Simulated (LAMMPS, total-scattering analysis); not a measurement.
# Bridging oxygens, network connectivity and Qⁿ classes in the glass 67 SiO₂ – 33 NiO

## Problem

Adding nickel oxide to silica cuts links between SiO₄ tetrahedra. The number of links that remain bears on how viscous the melt is and how rigid the glass, so an estimate from the composition alone is useful before any simulation or experiment.

Consider a cell of the glass 67 SiO₂ – 33 NiO (mol %). Silicon is the network former and nickel is treated as a modifier. An oxygen bound to two silicons is bridging, and one bound to a single silicon is non-bridging. A tetrahedron with $n$ bridging corners belongs to class Qⁿ. The atom counts below fix the composition. The shares of free oxygens (bound to no silicon) and of triclusters (bound to three) come from a melt-quench simulation and are needed only in part (d).

| quantity | symbol | value | unit | origin |
| --- | --- | --- | --- | --- |
| atoms of Si in the cell | $N_{Si}$ | 151 | – | from the composition of the simulated cell |
| atoms of O in the cell | $N_{O}$ | 376 | – | from the composition of the simulated cell |
| share of free oxygens | $f_0$ | 1.6 | % | computed [1] |
| share of oxygens with three formers | $f_3$ | 0 | % | computed [1] |

[1] Computed: LAMMPS, classical molecular dynamics, Morse and Coulomb pair potential with partial charges (Pedone and co-workers, 2006).

(a) Find the number of non-bridging oxygens and their share of all oxygens.

(b) Find the mean number of bridges per tetrahedron, and judge by constraint counting whether the network is rigid.

(c) Find the share of Q⁴ tetrahedra if non-bridging corners are placed at random, and if they avoid each other as far as possible.

(d) Allow for free oxygens and triclusters, and decide whether the simulated glass bears the counting out.

## Solution

### Counting bonds from both ends

Assume that every silicon has four oxygen neighbours. With $T$ formers,

$$T=N_{Si}=151,$$

there are $4T$ silicon–oxygen bonds. Assume next that every oxygen is either bridging or non-bridging. Counting oxygens, and then bonds from the oxygen side, gives

$$N_{BO}+N_{NBO}=N_O,\qquad 2N_{BO}+N_{NBO}=4T.$$

Twice the first equation less the second is

$$N_{NBO}=2N_O-4T=2\times376-4\times151=148.$$

The share of all oxygens is

$$f_{NBO}=100\,\frac{N_{NBO}}{N_O}=100\times\frac{148}{376}=39.4\ \%.$$

Since $N_O=2T+N_{Ni}$, the same formula reads $N_{NBO}=2N_{Ni}$: each NiO unit makes two non-bridging oxygens. Pure silica has none, as it should.

### Connectivity and rigidity

Each non-bridging oxygen takes one bridging corner from one tetrahedron:

$$\frac{N_{NBO}}{T}=\frac{148}{151}=0.980,\qquad \bar n=4-0.980=3.02.$$

For rigidity, an atom with $r$ bonds carries $r/2$ stretching constraints, because each bond is shared by two atoms. The directions of its bonds need $2r$ angles, of which three only orient the whole group, leaving $2r-3$ angular constraints for $r\ge2$. Thus

$$n_c(r)=\frac r2+(2r-3),$$

which is 7 for silicon and 2 for a bridging oxygen. A non-bridging oxygen has no bond angle of its own and keeps only its stretching share, ½. With $376-148=228$ bridging oxygens, the mean over silicon and oxygen is

$$n_c=\frac{7\times151+2\times228+148/2}{151+376}=\frac{1513+74}{527}=3.01.$$

Each atom has three degrees of freedom, so this count puts the network at the rigidity threshold. The closeness to 3 should not be over-read. If the soft Si–O–Si angles are not counted as constraints, each bridging oxygen loses one and $n_c$ falls by about 0.4. Constraints from nickel are left out altogether.

### Two ways to spread the bridges

If each corner bridges independently with probability $p$, the share of class $n$ is

$$Q^n=\binom4n p^n(1-p)^{4-n}.$$

Its mean follows from $n\binom4n=4\binom3{n-1}$:

$$\sum_{n=0}^4 nQ^n=4p\sum_{m=0}^3\binom3m p^m(1-p)^{3-m}=4p.$$

Hence

$$p=\frac{\bar n}{4}=\frac{3.02}{4}=0.755,\qquad Q^4_{rand}=100\,p^4=100\times0.755^4=32.5\ \%.$$

The ratios $Q^3/Q^4=4(1-p)/p$ and $Q^3/Q^2=2p/[3(1-p)]$ both exceed one for $p$ between 0.6 and 0.8, so Q³ is the most common class.

If the non-bridging oxygens avoid each other, only Q³ and Q⁴ occur. Their fractions $x_3$ and $x_4$ obey $x_3+x_4=1$ and $3x_3+4x_4=\bar n$, so $x_4=\bar n-3$ and

$$Q^4_{bin}=100\,(3.02-3)=2.00\ \%,$$

where "bin" stands for binary. Nearly every tetrahedron would then be Q³.

### Free oxygens and triclusters

Let $N_k$ be the number of oxygens bound to $k$ silicons. The two counts become

$$N_0+N_1+N_2+N_3=N_O,\qquad N_1+2N_2+3N_3=4T.$$

Eliminating $N_2$ gives

$$N_1+2N_0-N_3=2N_O-4T.$$

Divided by $N_O$ and written in per cent, this is

$$f_1'=f_{NBO}-2f_0+f_3=39.4-2\times1.6+0=36.2\ \%.$$

A free oxygen thus stands in for two non-bridging ones and leaves one additional bridge.

### The simulated glass

The reference is a classical molecular dynamics run with a fitted pair potential, not an electronic-structure calculation or a measurement. Neighbours are counted out to the first minimum of each pair function.

Oxygens by number of formers bound, simulated glass (computed: LAMMPS, classical molecular dynamics, Morse and Coulomb pair potential with partial charges (Pedone and co-workers, 2006)):

| formers bound | share (%) |
| --- | --- |
| 0 | 1.60 |
| 1 | 36.2 |
| 2 | 62.2 |
| 3 or more | 0 |

Qⁿ classes over all tetrahedra, simulated glass (computed: LAMMPS, classical molecular dynamics, Morse and Coulomb pair potential with partial charges (Pedone and co-workers, 2006)):

| n | share (%) |
| --- | --- |
| 0 | 0.700 |
| 1 | 3.30 |
| 2 | 17.9 |
| 3 | 41.7 |
| 4 | 36.4 |

| step | symbol | value | unit |
| --- | --- | --- | --- |
| network formers | $T$ | 151.0 | – |
| non-bridging oxygens | $N_{NBO}$ | 148.0 | – |
| share of the oxygens that are non-bridging | $f_{NBO}$ | 39.4 | % |
| non-bridging oxygens a tetrahedron | $NBO/T$ | 0.980 | – |
| mean number of bridges a tetrahedron | $\bar n$ | 3.02 | – |
| probability that a corner bridges | $p$ | 0.755 | – |
| share of Q4, random model | $Q^4_{rand}$ | 32.5 | % |
| share of Q4, two-class model | $Q^4_{bin}$ | 2.00 | % |
| constraints an atom of the network (formers and oxygens): 7 a tetrahedral atom, 2 a bridging, ½ a non-bridging oxygen | $n_c$ | 3.01 | – |
| non-bridging share allowed for free oxygens and triclusters | $f_1'$ | 36.2 | % |

| quantity | this estimate | held against | unit | estimate less reference |
| --- | --- | --- | --- | --- |
| share of non-bridging oxygens | 39.4 | 36.2 (a) | % | +3.2 |
| the same with free oxygens and triclusters counted | 36.2 | 36.2 (a) | % | 0 |
| mean number of bridges | 3.02 | 3.10 (a) | – | −0.080 |
| share of Q4, random model | 32.5 | 36.4 (a) | % | −3.90 |
| share of Q4, two-class model | 2.00 | 36.4 (a) | % | −34.4 |

(a) Full calculation, as in [1].

The simple count puts the non-bridging share 3.2 percentage points too high, and free oxygens account for all of it. The corrected agreement is not an independent prediction, since $f_0$ comes from the same run. In that run every silicon has four oxygen neighbours, as the counting assumes, so the corrected balance must hold by construction.

The same free oxygens explain the connectivity. There are about six in the cell, hence six additional bridges with two ends each. Shared among the tetrahedra, these raise $\bar n$ by about 0.08, which is the difference found.

For Q⁴, the random model agrees with the simulation within the counting scatter, roughly four percentage points for a cell of this size. The two-class model fails: it gives almost no Q⁴ and forbids the classes below Q³, which hold more than a fifth of the simulated tetrahedra.

The simulation therefore bears out the bond counting, with a small correction, and favours a nearly random spread. That second finding is weaker as a statement about a real glass, because simulated quenching is very fast and freezes in the disorder of a hot melt. Silica-rich NiO–SiO₂ melts also tend to separate into two liquids, which a small, rapidly quenched cell can hardly show.

### What limits the accuracy

The atom counts are exact for this cell; the limiting input is the free-oxygen share $f_0$. Each percentage point of $f_0$ lowers the non-bridging share by two points and raises $\bar n$ by about 0.05. The random Q⁴ share varies as $\bar n^4$, so the full free-oxygen correction raises it by about a tenth of its value, or three to four percentage points.

With only about six free oxygens counted, chance alone leaves $f_0$ uncertain by some 0.6 percentage points, and hence the corrected non-bridging share by a little over one. The fitted potential may add a larger error, because $f_0$ depends on how strongly it binds oxygen to nickel rather than to silicon.

Measured cost of a run of the study that this comes from (LAMMPS, dynamics of 30127 steps in all, Si151Ni74O376, 601 atoms): 70 s on 1 thread of Arm Neoverse V2, shared host.
